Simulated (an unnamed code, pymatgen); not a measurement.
# Simulating diffraction from Mg3RuS

Wanted: positions, intensities and indices of the lines of Mg3RuS. The structure is made up (other elements in a known structure type) and was relaxed with DFT (PBE) in that symmetry; it need not be stable.

Library: pymatgen 2026.9.24; kinematic powder X-ray diffraction, neutral independent atoms without anomalous dispersion, Lorentz-polarisation factor of an unpolarised beam without monochromator. For the neutron runs: kinematic powder neutron diffraction, constant wavelength, bound coherent scattering lengths of natural elements, Lorentz factor 1/(sin² θ cos θ), nuclear scattering alone. For the neutron runs: kinematic powder neutron diffraction, constant wavelength, bound coherent scattering lengths of natural elements

## Run 1: X-rays of λ = 1.2398 Å

run.py:

```python
from pymatgen.analysis.diffraction.xrd import XRDCalculator
from pymatgen.core import Lattice, Structure

s = Structure.from_spacegroup(
    "Pm-3m", Lattice.cubic(4.67213),
    ["Ru", "S", "Mg"],
    [[0, 0, 0],
     [0.5, 0.5, 0.5],
     [0.5, 0.5, 0]], tol=1e-3)
print(s.composition.formula, "|", len(s), "sites | density %.3f g/cm^3" % s.density)
calc = XRDCalculator(wavelength=1.2398)
pat = calc.get_pattern(s, two_theta_range=(10, 90))
print("two_theta,d_spacing,intensity,reflections")
for tt, d, i, hkls in zip(pat.x, pat.d_hkls, pat.y, pat.hkls):
    if i < 0.1:
        continue
    print(f"{tt:.3f},{d:.4f},{i:.2f}," + " ".join("(" + " ".join(map(str, h["hkl"])) + ")x%d" % h["multiplicity"] for h in hkls))
```

```console
$ python run.py
```

```text
Mg3 Ru1 S1 | 5 sites | density 3.355 g/cm^3
two_theta,d_spacing,intensity,reflections
15.249,4.6721,15.96,(1 0 0)x6
21.630,3.3037,100.00,(1 1 0)x12
26.572,2.6975,67.98,(1 1 1)x8
30.777,2.3361,71.13,(2 0 0)x6
34.517,2.0894,9.50,(2 1 0)x24
37.931,1.9074,41.04,(2 1 1)x24
44.083,1.6518,48.54,(2 2 0)x12
46.912,1.5574,5.01,(3 0 0)x6 (2 2 1)x24
49.615,1.4775,17.85,(3 1 0)x24
52.214,1.4087,28.03,(3 1 1)x24
54.725,1.3487,16.02,(2 2 2)x8
57.160,1.2958,2.12,(3 2 0)x24
59.530,1.2487,19.92,(3 2 1)x48
64.108,1.1680,7.02,(4 0 0)x6
66.330,1.1332,2.61,(4 1 0)x24 (3 2 2)x24
68.515,1.1012,9.67,(4 1 1)x24 (3 3 0)x12
70.668,1.0719,9.64,(3 3 1)x24
72.792,1.0447,18.34,(4 2 0)x24
74.893,1.0195,1.83,(4 2 1)x48
76.972,0.9961,4.67,(3 3 2)x24
81.083,0.9537,13.17,(4 2 2)x24
83.120,0.9344,0.90,(5 0 0)x6 (4 3 0)x24
85.148,0.9163,11.15,(5 1 0)x24 (4 3 1)x48
87.170,0.8992,6.65,(5 1 1)x24 (3 3 3)x8
```

Run time: 1.6 s on 4 threads of Arm Neoverse V1, on a shared host, peak memory 0.17 GiB.

24 lines are printed; the strongest is 110 at 21.63° (d = 3.304 Å).

## Run 2: neutrons of λ = 1.225 Å

Contents of run.py:

```python
from pymatgen.analysis.diffraction.neutron import NDCalculator
from pymatgen.core import Lattice, Structure

s = Structure.from_spacegroup(
    "Pm-3m", Lattice.cubic(4.67213),
    ["Ru", "S", "Mg"],
    [[0, 0, 0],
     [0.5, 0.5, 0.5],
     [0.5, 0.5, 0]], tol=1e-3)
print(s.composition.formula, "|", len(s), "sites | density %.3f g/cm^3" % s.density)
calc = NDCalculator(wavelength=1.225)
pat = calc.get_pattern(s, two_theta_range=(5, 95))
from math import pi
print("  2theta        Q        d        I  hkl")
for tt, d, i, hkls in zip(pat.x, pat.d_hkls, pat.y, pat.hkls):
    if i >= 1:
        print(f"{tt:8.3f} {2 * pi / d:8.4f} {d:8.4f} {i:8.2f}  " + " ".join("(" + " ".join(map(str, h["hkl"])) + ")x%d" % h["multiplicity"] for h in hkls))
```

```console
$ python run.py
```

```text
Mg3 Ru1 S1 | 5 sites | density 3.355 g/cm^3
  2theta        Q        d        I  hkl
  21.369   1.9019   3.3037    10.96  (1 1 0)x12
  26.249   2.3293   2.6975   100.00  (1 1 1)x8
  30.400   2.6896   2.3361    93.06  (2 0 0)x6
  37.461   3.2941   1.9074     7.58  (2 1 1)x24
  43.530   3.8037   1.6518    96.70  (2 2 0)x12
  48.984   4.2527   1.4775     4.73  (3 1 0)x24
  51.545   4.4603   1.4087    88.48  (3 1 1)x24
  54.018   4.6586   1.3487    44.80  (2 2 2)x8
  58.749   5.0319   1.2487     7.06  (3 2 1)x48
  63.254   5.3793   1.1680    26.37  (4 0 0)x6
  67.586   5.7056   1.1012     4.32  (4 1 1)x24 (3 3 0)x12
  69.701   5.8619   1.0719    56.21  (3 3 1)x24
  71.787   6.0142   1.0447    88.69  (4 2 0)x24
  75.889   6.3078   0.9961     2.48  (3 3 2)x24
  79.918   6.5883   0.9537    78.11  (4 2 2)x24
  83.897   6.8573   0.9163     6.68  (5 1 0)x24 (4 3 1)x48
  85.875   6.9879   0.8992    59.12  (5 1 1)x24 (3 3 3)x8
  91.787   7.3659   0.8530     4.13  (5 2 1)x48
```

Run time: 1.6 s on 4 threads of Arm Neoverse V1, with other jobs on the host, peak memory 0.17 GiB.

18 lines are printed; the strongest is 111 at 26.25° (d = 2.697 Å).

## Run 3: neutrons of λ = 1.225 Å

Changes to run.py:

```diff
@@ -6 +6 @@
-    ["Ru", "S", "Mg"],
+    [{"Ru": 0.5, "Os": 0.5}, "S", "Mg"],
```

```console
$ python run.py
```

```text
Mg3 Os0.5 Ru0.5 S1 | 5 sites | density 4.081 g/cm^3
  2theta        Q        d        I  hkl
  21.369   1.9019   3.3037    18.26  (1 1 0)x12
  26.249   2.3293   2.6975   100.00  (1 1 1)x8
  30.400   2.6896   2.3361    89.72  (2 0 0)x6
  37.461   3.2941   1.9074    12.63  (2 1 1)x24
  43.530   3.8037   1.6518    93.22  (2 2 0)x12
  48.984   4.2527   1.4775     7.89  (3 1 0)x24
  51.545   4.4603   1.4087    88.48  (3 1 1)x24
  54.018   4.6586   1.3487    43.19  (2 2 2)x8
  58.749   5.0319   1.2487    11.77  (3 2 1)x48
  63.254   5.3793   1.1680    25.42  (4 0 0)x6
  67.586   5.7056   1.1012     7.20  (4 1 1)x24 (3 3 0)x12
  69.701   5.8619   1.0719    56.21  (3 3 1)x24
  71.787   6.0142   1.0447    85.50  (4 2 0)x24
  75.889   6.3078   0.9961     4.14  (3 3 2)x24
  79.918   6.5883   0.9537    75.30  (4 2 2)x24
  83.897   6.8573   0.9163    11.14  (5 1 0)x24 (4 3 1)x48
  85.875   6.9879   0.8992    59.12  (5 1 1)x24 (3 3 3)x8
  91.787   7.3659   0.8530     6.88  (5 2 1)x48
```

Time and hardware: 1.6 s on 4 threads of Arm Neoverse V1, on a shared host, peak memory 0.17 GiB.

18 lines are printed; the strongest is 111 at 26.25° (d = 2.697 Å), with Os in place of Ru, at the fixed cell, x = 0.5.

**Reading.** The cell of run 1 is cubic, Pm-3m. In the true structure no condition holds for general hkl: the lattice is primitive. The space group sets no further condition on zones or rows. Absences alone leave P23, Pm-3, P432, P-43m and Pm-3m; intensities must choose among them.

[Logs are printed without paths, hosts, clocks, repeated set-up lines and the standing remarks that a program may print on its own settings, such as how far it seeks lower states.]

[A formula made up here can match a known compound.]
